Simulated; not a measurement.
# Band gap of CsH (rocksalt (001) film, 2 layers) from density functionals to GW

Wanted: a ladder of band gaps for CsH (rocksalt (001) film, 2 layers), from density functionals to G0W0.

Calculated with an electronic-structure code; density functionals, hybrids and G0W0, plane waves, PAW.

### 1. The structure

The cell holds 4 atoms: 2 Cs and 2 H. Its edges and angles: a = 4.509 Å, b = 4.509 Å, c = 29.300 Å, α = 90.0°, β = 90.0°, γ = 90.0°. It derives from CsH. Vacuum lies along c.

The structure was relaxed with LDA (ions only). The runs that relaxed it are not among those shown. Spin-orbit coupling is left out unless a step names it. The default PAW set here is soft_2. Its files were made with PBE. The Coulomb interaction is cut off across the vacuum.

### 2. LDA on the 4×4×1 mesh

Levels along a band path and on the mesh show where this functional puts the band edges.

This step: DFT, LDA, plane waves, PAW.

Contents of input.yaml:

```yaml
crystal:
  lattice:
    - [4.5085128368, 0.0, 0.0]
    - [0.0, 4.5085128368, 0.0]
    - [0.0, 0.0, 29.3]
  atoms:
    - { symbol: Cs, position: [0.0, 0.0, 0.4478835981] }
    - { symbol: H, position: [0.5, 0.5, 0.4520968075] }
    - { symbol: Cs, position: [0.5, 0.5, 0.5521164019] }
    - { symbol: H, position: [0.0, 0.0, 0.5479031925] }
  periodic: [true, true, false]
kpoints:
  mp_grid: { grid: [4, 4, 1] }
  band_path:
    path: [[0, 0, 0], [0.5, 0, 0], [0.5, 0.5, 0], [0, 0.5, 0], [0, 0, 0]]
    npoints: 10
hamiltonian:
  xc: lda
scf:
  occupations: { method: fermi_dirac, width: 0.02 }
  n_extra_bands: 5
output:
  eigenvalues: true
  forces: true
  stress: true
  write_density: true
  write_potential: true
  elf: true
  volumetric_format: npy
```

Command:

```sh
dft run input.yaml --threads 4 --pin off --max-ram 17510MiB --backend cpu --events-out ev --progress --plain --runs-dir out
```

Numbers of over 12 decimals in the logs are rounded to 6 here.

What it wrote:

```text
scf.n_extra_bands = 5 over 10 filled bands (N_el = 20.0): the run solves 15 bands
Engine: dft, aarch64-unknown-linux-gnu
Pseudopotentials: kind: paw
Pseudopotential: Cs, paw, valence charge 9, recommended cutoff 420 eV (normal), Cs.paw
Pseudopotential: H, paw, valence charge 1, recommended cutoff 420 eV (normal), H.paw
Functional definition: SPW92
  exchange = slater_x
  correlation = pw_c
Crystal: 4 atoms, lattice volume = 595.572 Å³
Basis set: ecut = 420 eV, 11681 PW (Γ)
Bands: 15, of which v1, the nominal top of the filled ones, is band 10 counted from 1 (9 counted from 0)
Symmetry: 16 space group operations
Space group: P4/nmm (ITA 129), of the structure as read, at distance tolerance 8.4e-5 Å
k-points: 6 of 16
Non-local potential: Cs, projectors of the file, l = 0: 3, l = 1: 2, l = 2: 2, l = 3: 2
Non-local potential: H, projectors of the file, l = 0: 2, l = 1: 1
PAW form: soft (Blöchl's): semilocal exchange-correlation on the pseudo side does not see the compensation charge
PAW frozen core: Cs, regenerated for the run's functional, and the local potential with it (the file was generated under x = pbe(κ = 0.804, μ = 0.219515), c = pbe(β = 0.066725))
PAW one-centre angular grid: Cs, 194 points (default); XC on 64 Gauss nodes
PAW one-centre angular grid: H, 110 points (default); XC on 64 Gauss nodes
Initial density: superposition of atomic densities (neutral atoms: chi_scale 0, normalization atom), corrected by the library's trained network
Initial wavefunctions: pseudopotential atomic-orbital guess
Functional: x = slater, c = lda
SCF iter   1: F=—  HF=-11041.447649 eV  |F-HF|=—  |Δ(HF+E_count)|=         —  Δρ=3.44e-3  dr2=7.70e-2  ethr=1.77e-3  ⟨swp⟩=13.7  Hψ=893  notcnv=0
preconditioner: auto → Resta (q_TF=auto, 1.550 Å⁻¹)  ε∞=1.4  [insulator: Δε(μ)=2.342 eV  Ē_g=9.945 eV  σ=0.020 eV  W_gap=1.00  n_scr=42 (ndim 8)  ℏωp=6.1 eV  f_vac=0.742  D(μ)=0.00/eV (n_scr^D=0)  ε∞_Penn≈1.4  vacuum switching on, ρ_ref=7.2e-3 e/Å³]
SCF iter   2: F=—  HF=-11041.422358 eV  |F-HF|=—  |Δ(HF+E_count)|=   2.53e-2  Δρ=7.65e-4  dr2=2.85e-3  ethr=3.85e-4  ⟨swp⟩=2.2  Hψ=171  notcnv=0  defer=4
SCF iter   3: F=—  HF=-11041.422490 eV  |F-HF|=—  |Δ(HF+E_count)|=   1.33e-4  Δρ=2.08e-4  dr2=2.59e-4  ethr=1.43e-5  ⟨swp⟩=3.2  Hψ=183  notcnv=0  defer=6
SCF iter   4: F=—  HF=-11041.422830 eV  |F-HF|=—  |Δ(HF+E_count)|=   3.40e-4  Δρ=6.70e-5  dr2=4.05e-5  ethr=1.30e-6  ⟨swp⟩=3.8  Hψ=205  notcnv=0  defer=6
SCF iter   5: F=—  HF=-11041.422838 eV  |F-HF|=—  |Δ(HF+E_count)|=   7.84e-6  Δρ=1.84e-5  dr2=2.70e-6  ethr=2.02e-7  ⟨swp⟩=2.0  Hψ=147  notcnv=0  defer=6
SCF iter   6: F=—  HF=-11041.422837 eV  |F-HF|=—  |Δ(HF+E_count)|=   8.62e-7  Δρ=7.65e-6  dr2=4.96e-7  ethr=1.35e-8  ⟨swp⟩=2.8  Hψ=163  notcnv=0  defer=6
SCF iter   7: F=-11041.422837 eV  HF=-11041.422837 eV  |F-HF|=2.71e-9  |Δ(HF+E_count)|=   1.19e-7  Δρ=7.01e-7  dr2=3.63e-9  ethr=5.00e-10  ⟨swp⟩=21.3  Hψ=889  notcnv=0
SCF 1 converged in 7 iterations: F = -11041.422837 eV  dr2 = 3.63e-9
[...]
NSCF: frozen V_eff on 41 k-points
WARN: The output density's exchange-correlation potential varies sharply where the density is thin. Do not read a vacuum level from v_tot or v_xc, or from such a field of the output density. On a cell that repeats whose density bears no net charge and no dipole along the vacuum's axis use v_es (v_loc + v_h of the components); under efield.dipole_correction with no amplitude use v_es + v_field, which holds any externa [...]
SCF converged after 7 iterations
Free energy (F): -11041.422837 eV
Harris-Foulkes:  -11041.422837 eV  (|F-HF|=2.71e-9)
Internal energy: -11041.422837 eV  (E = F + TS)
E sigma→0 (E₀):  -11041.422837 eV
Fermi energy:    -2.117649 eV
--- Per-component energies (eV) ---
  E_band       = -253.929954
  E_kinetic    = 309.154319
  E_local      = -10289.623432  (includes V_loc(G=0)·N_el)
  E_nonlocal   = 67.528959
  E_hartree    = 4990.562500
  E_xc         = -362.142385
  E_vxc        = -274.798629  (∫ρ·V_xc dr)
  E_paw        = -9806.546160  (= ΣΔE_a)
  E_vpaw       = -47.315641  (= ΣTr[D̂ρ^β])
  E_aug_tail   = -0.002021  (compensation charges beyond the density's cutoff)
  E_ewald      = 4049.104272
  E_core_change = 0.541113  (= ΣΔE_core)
  E_smearing   = -0.000000  (= −TS)
  E_closure    = -0.000000  (closes the sum)
  Σ components = -11041.422837   (vs F -11041.422837, Δ=0.00e0)
--- Forces (eV/Å), atoms counted from 1 ---
  atom   1  Cs     0.00000000     0.00000000     0.00310356
  atom   2  H     -0.00000000     0.00000000     0.00613457
  atom   3  Cs     0.00000000     0.00000000    -0.00310356
  atom   4  H     -0.00000000     0.00000000    -0.00613457
  max |Σ_I F_I| component: 3.16e-30 eV/Å
--- 2D stress c σ (N/m, compression-positive) ---
       -1.119267       0.000000       0.000000
        0.000000      -1.119267       0.000000
        0.000000       0.000000       0.000000
  P = ½ c Tr σ = -1.1193 N/m
--- Band table (eV; the first three rows and the last of 6) ---
  k-point 0: bands = [... 6 lower, -11.2863, -11.2863, -4.6877, -4.2786, -0.8594 (-0.8601°), -0.5467 (-0.5499°), -0.0495 (-0.0494°), 0.4873, ... 1 higher]
  k-point 1: bands = [... 6 lower, -11.4133, -11.2895, -4.1391, -3.8350, -0.7472 (-0.7473°), -0.2030 (-0.2047°), 0.1848 (0.1815°), 0.4342, ... 1 higher]
  k-point 2: bands = [... 6 lower, -11.3294, -11.3294, -3.3991, -3.3991, -0.8029, -0.8029, 0.4415, 0.4415, ... 1 higher]
  k-point 5: bands = [... 6 lower, -11.6009, -11.6009, -4.1320, -4.1320, 0.1356, 0.1356, 1.4772, 1.4772, ... 1 higher]
  ° read free of the cell's end (the report's vacuum.weakly_bound_levels)
```

The job ended after 4.6 s (4 threads of Arm Neoverse V2, shared host; peak memory 0.71 GiB; 16 s of CPU time).

Numbers from this step:

```
filled bands                    : 10
gap                             : 2.530 eV
valence top at                  : k = (0.450, 0.000, 0.000)
conduction bottom at            : k = (0.450, 0.000, 0.000)
least direct gap                : 2.530 eV
cell height                     : 29.30 Å
thickness between outer atoms   : 3.054 Å
ionisation potential (top face) : 3.392 eV
electron affinity (top face)    : 0.8619 eV
```

Over mesh and path the gap is 2.530 eV, direct, at k = (0.450, 0.000, 0.000). On the 4×4×1 mesh alone the same run gives 2.540 eV, so that mesh misses an edge of LDA: 2.540 − 2.530 = +0.010 eV. The program's warnings for this run: xc potential rough in thin density.

### 3. LDA+SOC on the 4×4×1 mesh

This run has two-component orbitals with spin-orbit coupling.

This step: DFT, LDA with spin-orbit coupling, plane waves, PAW.

input.yaml, the sections that differ from step 2:

```yaml
kpoints:
  mp_grid: { grid: [4, 4, 1] }
  band_path:
    path:
      - [0.0, 0.0, 0.0]
      - [0.5, 0.0, 0.0]
      - [0.5, 0.5, 0.0]
      - [0.0, 0.5, 0.0]
      - [0.45, 0.0, 0.0]
    npoints: 1
scf:
  occupations: { method: fixed }
  n_extra_bands: 10
magnetization:
  noncollinear: true
  spin_orbit: true
output:
  eigenvalues: true
  forces: true
  stress: true
# crystal, hamiltonian: as in step 2
```

What it wrote:

```text
[...]
non-collinear run that drives no moment, with spin-orbit: no starting moment large enough to seed its density (crystal.atoms[].spin), no starting occupations that ask for one, no magnetisation constraint and no magnetic field, so the semilocal B_xc is pinned to zero
Crystal: 4 atoms, lattice volume = 595.572 Å³
Basis set: ecut = 420 eV, 11681 PW (Γ)
Bands: 30, of which v1, the nominal top of the filled ones, is band 20 counted from 1 (19 counted from 0)
Symmetry: 16 space group operations + 16 with time reversal
[...]
k-points: 6 of 16
Projection manifold: j_resolved (fully-relativistic pseudo-atomic orbitals)
[...]
atom   3  Cs     0.00000000     0.00000000    -0.00353991
  atom   4  H      0.00000000     0.00000000    -0.00670180
  max |Σ_I F_I| component: 8.67e-19 eV/Å
--- 2D stress c σ (N/m, compression-positive) ---
       -1.124842       0.000000       0.000000
        0.000000      -1.124842       0.000000
        0.000000       0.000000       0.000000
  P = ½ c Tr σ = -1.1248 N/m
--- Band table (eV; the first three rows and the last of 6) ---
  k-point 0: bands = [... 16 lower, -4.6889, -4.6889, -4.2806, -4.2806, -0.8621 (-0.8628°), -0.8621 (-0.8628°), -0.5502 (-0.5533°), -0.5502 (-0.5533°), ... 6 higher]
  k-point 1: bands = [... 16 lower, -4.1394, -4.1394, -3.8370, -3.8370, -0.7496 (-0.7497°), -0.7496 (-0.7497°), -0.2086 (-0.2103°), -0.2086 (-0.2103°), ... 6 higher]
  k-point 2: bands = [... 16 lower, -3.4006, -3.4006, -3.4006, -3.4006, -0.8043, -0.8043, -0.8043, -0.8043, ... 6 higher]
  k-point 5: bands = [... 16 lower, -4.1351, -4.1351, -4.1351, -4.1351, 0.1325, 0.1325, 0.1325, 0.1325, ... 6 higher]
  ° read free of the cell's end (the report's vacuum.weakly_bound_levels)
[key lines of the parts left out:]
SCF converged after 8 iterations
Magnetization: |M| = 0.0000 μB,  M = (+0.0000, +0.0000, +0.0000) μB
Free energy (F): -11049.627605 eV
Fermi energy:    -3.400635 eV
```

Wall time 14 s (4 threads); peak memory 1.6 GiB.

Numbers from this step:

```yaml
gap: 2.531 eV
valence_top_at: k = (0.450, 0.000, 0.000)
conduction_bottom_at: k = (0.450, 0.000, 0.000)
least_direct_gap: 2.531 eV
cell_height: 29.30 Å
thickness_between_outer_atoms: 3.054 Å
ionisation_potential_top_face: 3.394 eV
electron_affinity_top_face: 0.8634 eV
```

Over mesh and listed points the gap is 2.531 eV, direct, at k = (0.450, 0.000, 0.000). On the 4×4×1 mesh alone the same run gives 2.539 eV, so that mesh misses an edge of LDA+SOC: 2.539 − 2.531 = +0.008 eV. LDA+SOC against LDA: 2.531 − 2.530 = +0.001 eV, with the same mesh, set of files (read in its fully relativistic form for the spin-orbit run) and cutoff, and both edges at the same k points. The spin-orbit run sees mesh and listed points alone, so its gap is an upper bound: the coupling can move an edge off these points, and the change over the zone, its sign included where it is small, is not known.

### 4. HSE06 on the 4×4×1 mesh

HSE06 mixes in a quarter of exact exchange at short range.

This step: DFT, HSE06, plane waves, PAW.

input.yaml, as its differences from that of step 3:

```diff
@@ -22,12 +22,7 @@
 hamiltonian:
-  xc: lda
+  xc: hse06
 scf:
   occupations: { method: fixed }
-  n_extra_bands: 10
-magnetization:
-  noncollinear: true
-  spin_orbit: true
+  n_extra_bands: 5
 output:
   eigenvalues: true
-  forces: true
-  stress: true
```

What it wrote:

```text
[...]
davidson cushion auto → on  (no smearing: the cushion is to keep the highest requested band from converging to the state above it; pin scf.eigensolver.cushion to override)
Crystal: 4 atoms, lattice volume = 595.572 Å³
Basis set: ecut = 420 eV, 11681 PW (Γ)
Bands: 15, of which v1, the nominal top of the filled ones, is band 10 counted from 1 (9 counted from 0)
[... 1 set-up line as in the run before ...]
[...]
k-points: 6 of 16
[...]
k-point 0: bands = [... 6 lower, -12.1018, -12.1018, -5.0032, -4.6661, -0.5913, -0.3789, 0.5842, 0.6918, ... 1 higher]
  k-point 1: bands = [... 6 lower, -12.2287, -12.1052, -4.4623, -4.2218, -0.3200, 0.0125, 0.8194, 1.1019, ... 1 higher]
  k-point 2: bands = [... 6 lower, -12.1453, -12.1453, -3.7924, -3.7924, -0.0110, -0.0110, 0.9820, 0.9820, ... 1 higher]
  k-point 5: bands = [... 6 lower, -12.4135, -12.4135, -4.5401, -4.5401, 0.9945, 0.9945, 2.1122, 2.1122, ... 1 higher]
  the weakly bound empty levels are not read free of the cell's end (exact_exchange)
[key lines of the parts left out:]
Free energy (F): -11383.694196 eV
Fermi energy:    -3.792413 eV
```

The job ended after 62 s (4 threads; peak memory 2 GiB).

Numbers from this step:

| Item | Value |
| --- | --- |
| gap | 3.201 eV |
| valence top at | X |
| conduction bottom at | Γ |
| least direct gap | 3.694 eV |
| ionisation potential (top face) | 3.792 eV |
| electron affinity (top face) | 0.5912 eV |
| exact-exchange fraction | 0.25 |

Over mesh and listed points the gap is 3.201 eV, from k = (0.500, 0.000, 0.000) to k = Γ. The least direct gap found is 3.694 eV, at k = (0.450, 0.000, 0.000). HSE06 against LDA: 3.201 − 2.530 = +0.671 eV. Mesh, set of files and cutoff are the same, but the valence top and conduction bottom lie at other k points, so this need not be the shift of one pair of states.

### 5. G0W0@LDA, 4×4×1 mesh, 408 empty bands, screening to 45 eV

G0W0 replaces the xc potential by a self-energy built once from the orbitals of the start. Levels are corrected in the window of bands that the input names, at points of the mesh.

This step: G0W0 on LDA, plane waves, PAW.

Contents of input.yaml:

```yaml
crystal:
  lattice:
    - [4.5085128368, 0.0, 0.0]
    - [0.0, 4.5085128368, 0.0]
    - [0.0, 0.0, 29.3]
  atoms:
    - { symbol: Cs, position: [0.0, 0.0, 0.4478835981] }
    - { symbol: H, position: [0.5, 0.5, 0.4520968075] }
    - { symbol: Cs, position: [0.5, 0.5, 0.5521164019] }
    - { symbol: H, position: [0.0, 0.0, 0.5479031925] }
  periodic: [true, true, false]
kpoints:
  mp_grid: { grid: [4, 4, 1] }
hamiltonian:
  xc: lda
scf:
  occupations: { method: fixed }
  convergence: { dr2_threshold: 1.0e-10 }
gw:
  n_empty_bands: 408
  ecut_chi: 45.0
  qp_bands: [v2, c2]
  qp_kpoints: band_edges
  screening: { model: contour_deformation }
```

What it wrote:

```text
[...]
Crystal: 4 atoms, lattice volume = 595.572 Å³
Basis set: ecut = 420 eV, 11681 PW (Γ)
Bands: 14, of which v1, the nominal top of the filled ones, is band 10 counted from 1 (9 counted from 0)
[... 1 set-up line as in the run before ...]
[...]
k-points: 6 of 16
[...]
2     9     -3.3991   -13.6934     1.9078   -10.4682  0.7533    -4.7815    -4.7166  root
[...]
4     9     -3.7886   -13.2478     2.0145    -9.9055  0.7429    -5.1953    -5.1164  root
     4    10     -3.7886   -13.2478     2.0145    -9.9055  0.7429    -5.1953    -5.1164  root
     4    11     -0.1384    -3.2918    -2.6741    -7.2793  0.8284     1.2297     1.1750  root
     4    12     -0.1384    -3.2918    -2.6741    -7.2793  0.8284     1.2297     1.1750  root
[key lines of the parts left out:]
SCF converged after 9 iterations
Free energy (F): -11041.422837 eV
Fermi energy:    -3.399089 eV
```

Elapsed: 82 s, on 4 threads; peak memory 3.3 GiB.

Numbers from this step:

```yaml
bands_summed: 418
plane_waves_in_the_screening_matrix: 437
g0w0_gap_over_the_corrected_points: 4.572 eV
k_of_the_valence_top: 0, -0.5, 0
k_of_the_conduction_bottom: 0, 0, 0
starting_gap_on_the_mesh: 2.540 eV
z_at_the_valence_top: 0.7533
z_at_the_conduction_bottom: 0.8849
least_direct_g0w0_gap_over_the_corrected_points: 5.186 eV
```

Over 5 of 6 irreducible mesh points the G0W0 gap is 4.572 eV, from k = (0.000, -0.500, 0.000) to k = Γ. The LDA gap of this run on the mesh is 2.540 eV. The two states that bound the G0W0 gap lie that far apart at the start, so the correction of the gap is 4.572 − 2.540 = +2.032 eV. The program marks 1 of the 20 corrected levels as in doubt (energies apart), neither edge state among them.

### 6. All levels together

Each gap is the least one over the points named; times are wall times on shared hosts, not benchmarks. A G0W0 time includes the run's own self-consistent start. Runs with listed points see these and the mesh alone, so an edge that moves elsewhere is missed. Rows marked * are further runs, not shown as steps, whose inputs differ from the G0W0 step on the same start in the columns given; solver thresholds can differ too. Symmetry makes (0.500, 0.000, 0.000) and (0.000, -0.500, 0.000) one point.

```
    level   mesh       files, cutoff  bands summed, screening                          points  gap (eV)             valence top      conduction bottom  least direct gap (eV)   time
      LDA  4×4×1  soft_2 PAW, 420 eV                        -                   mesh and path     2.530   (0.450, 0.000, 0.000)  (0.450, 0.000, 0.000)                  2.530  4.6 s
  LDA+SOC  4×4×1  soft_2 PAW, 420 eV                        -          mesh and listed points     2.531   (0.450, 0.000, 0.000)  (0.450, 0.000, 0.000)                  2.531   14 s
    HSE06  4×4×1  soft_2 PAW, 420 eV                        -          mesh and listed points     3.201   (0.500, 0.000, 0.000)                      Γ                  3.694   62 s
G0W0@LDA*  4×4×1  soft_2 PAW, 420 eV               179, 25 eV   all 6 irreducible mesh points     4.443  (0.000, -0.500, 0.000)                      Γ                  5.120   23 s
 G0W0@LDA  4×4×1  soft_2 PAW, 420 eV               418, 45 eV  5 of 6 irreducible mesh points     4.572  (0.000, -0.500, 0.000)                      Γ                  5.186   82 s
```

### 7. Results

| Quantity | Value |
| --- | --- |
| LDA, over mesh and path | 2.530 eV |
| LDA+SOC, over mesh and listed points | 2.531 eV |
| HSE06, over mesh and listed points | 3.201 eV |
| G0W0@LDA (418 bands, 4×4×1), over 5 of 6 irreducible mesh points | 4.572 eV |
| known limits | finite bands, screening cutoff and k mesh; no spin-orbit coupling in G0W0; screening cutoff under 40 eV in some runs |

In words: The rows run from 2.530 eV (LDA) to 4.572 eV (G0W0@LDA (418 bands, 4×4×1)). They differ in bands and screening cutoff of G0W0 and the points over which the gap was sought as well as in level, so only pairs that share these are like for like. LDA+SOC against LDA: 2.531 − 2.530 = +0.001 eV, with the same mesh, set of files (read in its fully relativistic form for the spin-orbit run) and cutoff, and both edges at the same k points. The spin-orbit run sees mesh and listed points alone, so its gap is an upper bound: the coupling can move an edge off these points, and the change over the zone, its sign included where it is small, is not known. G0W0@LDA (418 bands, 4×4×1) moves the gap of its own start on the mesh by 4.572 − 2.540 = +2.032 eV, between the same two levels. Over mesh and path, LDA puts the valence top at k = (0.450, 0.000, 0.000) and conduction bottom at k = (0.450, 0.000, 0.000), where no G0W0 correction was computed. The G0W0 gap over the whole zone is therefore not known from this run; at its settings it can only be equal to or under the 4.572 eV found, and no correction is carried over from another point. For the start itself the gap is 2.530 eV over mesh and path and 2.540 eV on the mesh of the G0W0 run. What spin-orbit coupling does to the G0W0 levels was not computed, so no sum with the G0W0 gap is formed. For G0W0@LDA: from 179 bands and 25 eV to 418 bands and 45 eV the gap moves by 4.572 − 4.443 = +0.129 eV; bands and screening cutoff rise together, so their parts are not told apart. Two runs can't test a law of convergence, so the limit is not known. For G0W0@LDA (418 bands, 4×4×1): the program marks 1 of the 20 corrected levels as in doubt (energies apart), neither edge state among them. The G0W0 runs are scalar-relativistic. No pair of G0W0 runs that differ in the mesh alone is shown (4×4×1 is a supercell whose nearest images lie 18 Å apart), so the error from the mesh is not known here. G0W0 is shown with one set of atomic data (soft_2 PAW), so the error from the files is not known here. A screening cutoff under 40 eV is crude: G0W0@LDA with 179 bands at 25 eV.

[Paths, hosts, dates, memory and timing lines, banners, echoed tables and standing remarks are left out of the program output.]

[Logs are printed without paths, hosts, clocks, repeated set-up lines and the standing remarks that a program may print on its own settings, such as how far it seeks lower states.]

[Runs of the session that timed out or met a known fault of the program may be left out.]

[Cells called generated may have been cut or substituted from an entry of the Crystallography Open Database or the Materials Project.]

[Hosts, paths, dates, database ids (printed as entryN), source tags and the programs' standing remarks are cut or masked in the printed files.]
